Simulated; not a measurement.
# Simulated STM of Ir(110)-(1x2)-Gd surface alloy, part 2 of 2

What would an STM show on Ir(110)-(1x2)-Gd surface alloy at several biases?

Plane-wave DFT, PBE-D3(BJ), built-in PAW (the session's first sound run).

So far, work function, upper face (eV): step 2 (relaxing the slab) 3.00.

**3. Band densities for the images (continued)**

Band density in the ca plane at fractional y = 0.000, with atoms of Ir and Gd within 0.2 Å of it.

Ten steps, logarithmic in the rise over the least value, from '0' (0.000 Å⁻³) to '9' (0.080 Å⁻³), each cell a mean:
```
00134677862256665214787753100000000000000000
00124666751135653103666753100000000000000000
00123444320013432101234543100000000000000000
00012221111101111111012322100000000000000000
00011111112210001111111111100000000000000000
00011211112110001112111111000000000000000000
00123331001111111111111111100000000000000000
01235554320122442111122321110000000000000000
12356777763134664322124542111000000000000000
12467988985267777643335653211000000000000000
12468999995268778643346653211000000000000000
12357888974145665532224542111000000000000000
01345666641123553211123432110000000000000000
01234442100111221101112211100000000000000000
00112221012110011111111111000000000000000000
00011111122210001122111111100000000000000000
00011111112110111111111221100000000000000000
00012332210112321100113432100000000000000000
00124565531024543102555653100000000000000000
00134777862146654214786753100000000000000000
00134677751256765313687642100000000000000000
```
Columns run along c (16.0 Å, from fractional 0.25 to 0.93 of the cell), rows up along a (7.7 Å). Atoms in or near the plane, at fractional coordinates: Ir at (0.36, 0.00), Ir at (0.36, 0.50), Ir at (0.47, 0.00), Ir at (0.48, 0.50), Ir at (0.58, 0.00), Gd at (0.60, 0.50).

Band density in the ca plane at fractional y = 0.000, with atoms of Ir and Gd within 0.2 Å of it.

Ten steps, logarithmic in the rise over the least value, from '0' (0.00 Å⁻³) to '9' (0.40 Å⁻³), each cell a mean:
```
00135788962257776315898863210000000000000000
00135787862146765214777764210000000000000000
00124665431124543212445543210000000000000000
00123433212212222221123332100000000000000000
00112222123321112222222221100000000000000000
00112222123321111222222211100000000000000000
00123333211222222112222211100000000000000000
01234566531124653111123321110000000000000000
01346888863146885432224542110000000000000000
02357999984268887653346653211000000000000000
12357999985278888754456753211000000000000000
01357899974256886543335653111000000000000000
01245677651135774221123432110000000000000000
01124444311122442111222221100000000000000000
00112322112221111222222211100000000000000000
00112222123321111222222221100000000000000000
00112332122221112222112322100000000000000000
00123554311123332211234443110000000000000000
00135776651135664203666753210000000000000000
00135888972257775215888864210000000000000000
00124688852257775314788753210000000000000000
```
Columns run along c (16.0 Å, from fractional 0.25 to 0.93 of the cell), rows up along a (7.7 Å). Atoms in or near the plane, at fractional coordinates: Ir at (0.36, 0.00), Ir at (0.36, 0.50), Ir at (0.47, 0.00), Ir at (0.48, 0.50), Ir at (0.58, 0.00), Gd at (0.60, 0.50).

By hand: a state at energy E under a flat barrier decays with κ = 0.512 √(barrier in eV) Å⁻¹. For the window at +0.1 V the mean barrier is 2.97 − (+0.05) = 2.92 eV, so κ = 0.88 Å⁻¹ for states at the zone centre; the fit gives 0.84 Å⁻¹. It is smaller, as where the barrier has not reached its full height so near the surface.

Over the biases and setpoints the corrugation runs from 0.18 to 1.8 Å.

**4. A changed input**

A run with a changed input: it repeats the earlier run that gave the images with kpoints.mp_grid.grid from [8, 22, 1] to [2, 6, 1]; its output block differs too.

File input.yaml:

```yaml
crystal:
  lattice:
    - [7.68, 0.0, 0.0]
    - [0.0, 2.7152900398, 0.0]
    - [0.0, 0.0, 23.6105800795]
  atoms:
    - { symbol: Ir, position: [0.0, 0.0, 0.3600080969] }
    - { symbol: Ir, position: [0.5, 0.0, 0.3600080969] }
    - { symbol: Ir, position: [0.25, 0.5, 0.4175096498] }
    - { symbol: Ir, position: [0.75, 0.5, 0.4175096498] }
    - { symbol: Ir, position: [0.0, 0.0, 0.4698764] }
    - { symbol: Ir, position: [0.5, 0.0, 0.475540417] }
    - { symbol: Ir, position: [0.2482117395, 0.5, 0.5344762873] }
    - { symbol: Ir, position: [0.7517882605, 0.5, 0.5344762873] }
    - { symbol: Ir, position: [0.0, 0.0, 0.5842938929] }
    - { symbol: Gd, position: [0.5, 0.0, 0.6029966736], spin: 7.0 }
magnetization:
  spin_polarized: true
kpoints:
  mp_grid: { grid: [2, 6, 1] }
hamiltonian:
  xc: pbe
  dispersion: d3bj
scf:
  occupations: { method: fermi_dirac, width: 0.05 }
  convergence: { dr2_threshold: 1.0e-09 }
  n_extra_bands: 22
efield:
  axis: 3
  dipole_correction: true
  ramp_position: 0.97
  ramp_width: 0.06
output:
  band_densities: [{ e_range: [-0.5, 0] }, { e_range: [0, 0.5] }]
  write_potential: true
  write_density: true
  volumetric_format: npy
```

Launch:

```console
dft run input.yaml --threads 4 --pin off --max-ram 6144MiB --backend cpu --events-out ev --progress --plain --runs-dir out
```

Run time: 38 s. Hardware: 4 threads of Intel Xeon Platinum 8488C (Sapphire Rapids), shared host; peak memory 1.8 GiB; 2.4 min of CPU time.

| quantity | this run | earlier run | difference |
| --- | --- | --- | --- |
| work function, upper face (eV) | 2.989 | 2.971 | 0.018 |
| work function, lower face (eV) | 4.912 | 4.942 | -0.030 |
| dipole along the normal (e·Å) | 0.2216 | 0.2271 | -0.0055 |
| total moment (μB) | 6.069 | 6.635 | -0.57 |
| decay constant at -0.5 V (Å⁻¹) | 0.8813 | 0.9050 | -0.024 |
| corrugation at -0.5 V, setpoint from 3 Å (Å) | 0.9229 | 0.8049 | 0.12 |
| corrugation at -0.5 V, setpoint from 3 Å, polarised tip (Å) | 0.9943 | 0.8790 | 0.12 |
| decay constant at +0.5 V (Å⁻¹) | 0.8162 | 0.8043 | 0.012 |
| corrugation at +0.5 V, setpoint from 3 Å (Å) | 1.355 | 1.065 | 0.29 |

What moves beyond 0.01 in its unit (for the dipole 0.5 % and 5e-5 e·Å, for corrugations under 0.1 Å a tenth of their size): corrugation at +0.5 V, setpoint from 3 Å (+0.29 Å), total moment (-0.566 μB), corrugation at -0.5 V, setpoint from 3 Å (+0.118 Å), corrugation at -0.5 V, setpoint from 3 Å, polarised tip (+0.115 Å) and dipole along the normal (-0.00553 e·Å), among others.

The change shows in the results, which are not taken further.

**5. Varying the input: accuracy = "medium"**

Another changed input: it repeats the earlier run that gave the images with accuracy to medium; its output block differs too.

Edit input.yaml of step 4 so:

```diff
@@ -19,3 +19,3 @@
 kpoints:
-  mp_grid: { grid: [2, 6, 1] }
+  mp_grid: { grid: [8, 22, 1] }
 hamiltonian:
@@ -37 +37,2 @@
   volumetric_format: npy
+accuracy: medium
```

Run time: 4.9 min. Hardware: 4 threads; peak memory 4.1 GiB.

Tip height over the top atom over a1 and a2. Constant current at the density 2.875e-04 e/Å^3, sample bias -0.5 V.

Ten even steps from '_' (2.59 Å) to '@' (3.40 Å):
```
________....::--==++##%%%%@@@@%%%%##++==--::....______
________....::--==++##%%%%@@@@%%%%##++==--::....______
__________..::--==**##%%%%@@@@%%%%##**==--::..________
__________..::--==**##%%@@@@@@@@%%##**==--::..________
__________..::--==**##%%@@@@@@@@%%##**==--::..________
__________..::--==**##%%@@@@@@@@%%##**==--::..________
__________..::--++**##%%@@@@@@@@%%##**++--::..________
__________..::--++**##%%@@@@@@@@%%##**++--::..________
__________..::--++**##%%@@@@@@@@%%##**++--::..________
__________..::--++**##%%@@@@@@@@%%##**++--::..________
__________..::--++**##%%@@@@@@@@%%##**++--::..________
__________..::--++**##%%@@@@@@@@%%##**++--::..________
__________..::--++**##%%@@@@@@@@%%##**++--::..________
__________..::--==**##%%@@@@@@@@%%##**==--::..________
__________..::--==**##%%@@@@@@@@%%##**==--::..________
__________..::--==**##%%@@@@@@@@%%##**==--::..________
__________..::--==**##%%%%@@@@%%%%##**==--::..________
________....::--==++##%%%%@@@@%%%%##++==--::....______
________....::--==++##%%%%@@@@%%%%##++==--::....______
________....::--==++##%%%%@@@@%%%%##++==--::....______
```
Columns: a1 from 0 to 0.963; rows upwards: a2 from 0 to 0.95.

Tip height over the top atom over a1 and a2. Constant current at the density 3.078e-04 e/Å^3, sample bias -0.5 V, tip polarisation 0.4 along the up spin.

Ten even steps from '0' (2.54 Å) to '9' (3.42 Å):
```
000001234678899887643210000
000001234678999987643210000
000001234678999987643210000
000001234678999987643210000
000001234678999987643210000
000001235678999987653210000
000001235678999987653210000
000001235678999987653210000
000001235688999988653210000
000001235689999998653210000
000001235688999988653210000
000001235678999987653210000
000001235678999987653210000
000001235678999987653210000
000001234678999987643210000
000001234678999987643210000
000001234678999987643210000
000001234678999987643210000
000001234678899887643210000
000001234678899887643210000
```
Columns: a1 from 0 to 0.963; rows upwards: a2 from 0 to 0.95.

Tip height over the top atom over a1 and a2. Constant current at the density 1.043e-03 e/Å^3, sample bias +0.5 V.

Ten even steps from '_' (2.42 Å) to '@' (3.48 Å):
```
__________..::--++**##%%@@@@@@@@%%##**++--::..________
__________..::--++**##%%@@@@@@@@%%##**++--::..________
__________..::--++**##%%@@@@@@@@%%##**++--::..________
__________..::--++**##%%@@@@@@@@%%##**++--::..________
__________..::--++**%%%%@@@@@@@@%%%%**++--::..________
__________..::--++**%%%%@@@@@@@@%%%%**++--::..________
____________::--++**%%@@@@@@@@@@@@%%**++--::__________
____________::--++**%%@@@@@@@@@@@@%%**++--::__________
____________::--++**%%@@@@@@@@@@@@%%**++--::__________
____________::--++##%%@@@@@@@@@@@@%%##++--::__________
____________::--++**%%@@@@@@@@@@@@%%**++--::__________
____________::--++**%%@@@@@@@@@@@@%%**++--::__________
____________::--++**%%@@@@@@@@@@@@%%**++--::__________
__________..::--++**%%%%@@@@@@@@%%%%**++--::..________
__________..::--++**%%%%@@@@@@@@%%%%**++--::..________
__________..::--++**##%%@@@@@@@@%%##**++--::..________
__________..::--++**##%%@@@@@@@@%%##**++--::..________
__________..::--++**##%%@@@@@@@@%%##**++--::..________
__________..::--++**##%%@@@@@@@@%%##**++--::..________
__________..::--++**##%%@@@@@@@@%%##**++--::..________
```
Columns: a1 from 0 to 0.963; rows upwards: a2 from 0 to 0.95.

Tip height over the top atom over a1 and a2. Constant current at the density 1.253e-03 e/Å^3, sample bias +0.5 V, tip polarisation 0.4 along the up spin.

Values in Å, 12 rows by 16 columns, each cell a mean:
```
2.40 2.39 2.41 2.54 2.81 3.10 3.32 3.44 3.47 3.41 3.24 2.99 2.69 2.46 2.40 2.39
2.38 2.38 2.40 2.53 2.81 3.10 3.33 3.45 3.48 3.41 3.24 3.00 2.69 2.45 2.39 2.38
2.36 2.36 2.38 2.53 2.82 3.11 3.34 3.46 3.48 3.42 3.25 3.00 2.69 2.44 2.37 2.36
2.34 2.33 2.36 2.52 2.82 3.12 3.35 3.46 3.49 3.43 3.26 3.01 2.69 2.43 2.34 2.33
2.32 2.31 2.34 2.51 2.83 3.12 3.35 3.47 3.50 3.43 3.27 3.02 2.69 2.41 2.32 2.31
2.30 2.30 2.33 2.51 2.83 3.13 3.35 3.47 3.50 3.44 3.27 3.02 2.69 2.41 2.31 2.30
2.31 2.31 2.34 2.51 2.83 3.13 3.35 3.47 3.50 3.44 3.27 3.02 2.69 2.41 2.32 2.31
2.33 2.33 2.35 2.52 2.82 3.12 3.35 3.47 3.49 3.43 3.26 3.01 2.69 2.42 2.33 2.33
2.35 2.35 2.37 2.52 2.82 3.11 3.34 3.46 3.49 3.42 3.26 3.01 2.69 2.43 2.36 2.35
2.38 2.37 2.39 2.53 2.81 3.11 3.33 3.45 3.48 3.42 3.25 3.00 2.69 2.45 2.38 2.37
2.39 2.39 2.41 2.54 2.81 3.10 3.33 3.45 3.47 3.41 3.24 2.99 2.69 2.46 2.39 2.39
2.40 2.40 2.41 2.54 2.81 3.10 3.32 3.44 3.47 3.41 3.24 2.99 2.69 2.46 2.40 2.40
```
Columns: a1 from 0 to 0.963; rows upwards: a2 from 0 to 0.95.

| quantity | this run | earlier run | difference |
| --- | --- | --- | --- |
| work function, upper face (eV) | 2.971 | 2.971 | -8.5e-12 |
| work function, lower face (eV) | 4.942 | 4.942 | 9.1e-12 |
| dipole along the normal (e·Å) | 0.2271 | 0.2271 | 2.0e-12 |
| total moment (μB) | 6.635 | 6.635 | 1.8e-13 |
| decay constant at -0.5 V (Å⁻¹) | 0.9050 | 0.9050 | 2.0e-10 |
| corrugation at -0.5 V, setpoint from 3 Å (Å) | 0.8049 | 0.8049 | -3.1e-11 |
| corrugation at -0.5 V, setpoint from 3 Å, polarised tip (Å) | 0.8790 | 0.8790 | -1.4e-10 |
| decay constant at +0.5 V (Å⁻¹) | 0.8043 | 0.8043 | 1.9e-8 |
| corrugation at +0.5 V, setpoint from 3 Å (Å) | 1.065 | 1.065 | 2.8e-9 |

Nothing in the table moves by 0.01 in its unit (for the dipole 0.5 % and 5e-5 e·Å).

**6. Summary of results**

* work function: 2.97 eV
* filled states, sample bias -0.1 V, setpoint the mean density at 3 Å: corrugation 1.0 Å, highest 1.4 Å off the nearest upper atom (Gd)
* filled states, sample bias -0.1 V, setpoint the mean density at 4.5 Å: corrugation 0.83 Å, highest 1.4 Å off the nearest upper atom (Gd)
* filled states, sample bias -0.5 V, setpoint the mean density at 3 Å: corrugation 0.80 Å, highest 1.4 Å off the nearest upper atom (Gd)
* filled states, sample bias -0.5 V, setpoint the mean density at 4.5 Å: corrugation 0.65 Å, highest 1.4 Å off the nearest upper atom (Gd)
* filled states, sample bias -1 V, setpoint the mean density at 3 Å: corrugation 0.49 Å, highest 1.4 Å off the nearest upper atom (Gd)
* filled states, sample bias -1 V, setpoint the mean density at 4.5 Å: corrugation 0.40 Å, highest 1.4 Å off the nearest upper atom (Gd)
* empty states, sample bias +0.1 V, setpoint the mean density at 3 Å: corrugation 0.29 Å, highest 1.4 Å off the nearest upper atom (Gd)
* empty states, sample bias +0.1 V, setpoint the mean density at 4.5 Å: corrugation 0.18 Å, highest 1.4 Å off the nearest upper atom (Gd)
* empty states, sample bias +0.5 V, setpoint the mean density at 3 Å: corrugation 1.1 Å, highest 1.4 Å off the nearest upper atom (Gd)
* empty states, sample bias +0.5 V, setpoint the mean density at 4.5 Å: corrugation 0.88 Å, highest 1.4 Å off the nearest upper atom (Gd)
* empty states, sample bias +1 V, setpoint the mean density at 3 Å: corrugation 1.8 Å, highest 1.4 Å off the nearest upper atom (Gd)
* empty states, sample bias +1 V, setpoint the mean density at 4.5 Å: corrugation 1.6 Å, highest 1.4 Å off the nearest upper atom (Gd)

The bright spots lie over a site between the upper atoms in the filled states and over a site between the upper atoms in the empty states, with corrugations from 0.18 to 1.8 Å. Between 3 and 5 Å the density falls as exp(−2κz) with κ from 0.76 to 0.92 Å⁻¹, so the current drops by a factor of 4.6 to 6.3 per ångström. A spin-polarised tip changes the corrugation; over all biases run the largest change is from 1.0 to 1.2 Å. Windows of 0.1 eV or less hold few states of the mesh, so their images are sensitive to sampling. The Tersoff-Hamann model takes an s-wave tip and leaves out forces between tip and sample. The in-plane cell was held at the value typed in, not relaxed. The magnetic order is the one reached from the typed start; other orders were not compared. Spin-orbit coupling is left out, which matters for the bands of elements this heavy.

[Logs are printed without paths, hosts, clocks, repeated set-up lines and the standing remarks that a program may print on its own settings, such as how far it seeks lower states.]

[Hosts, paths, dates, database ids (printed as entryN), source tags and the programs' standing remarks are cut or masked in the printed files.]
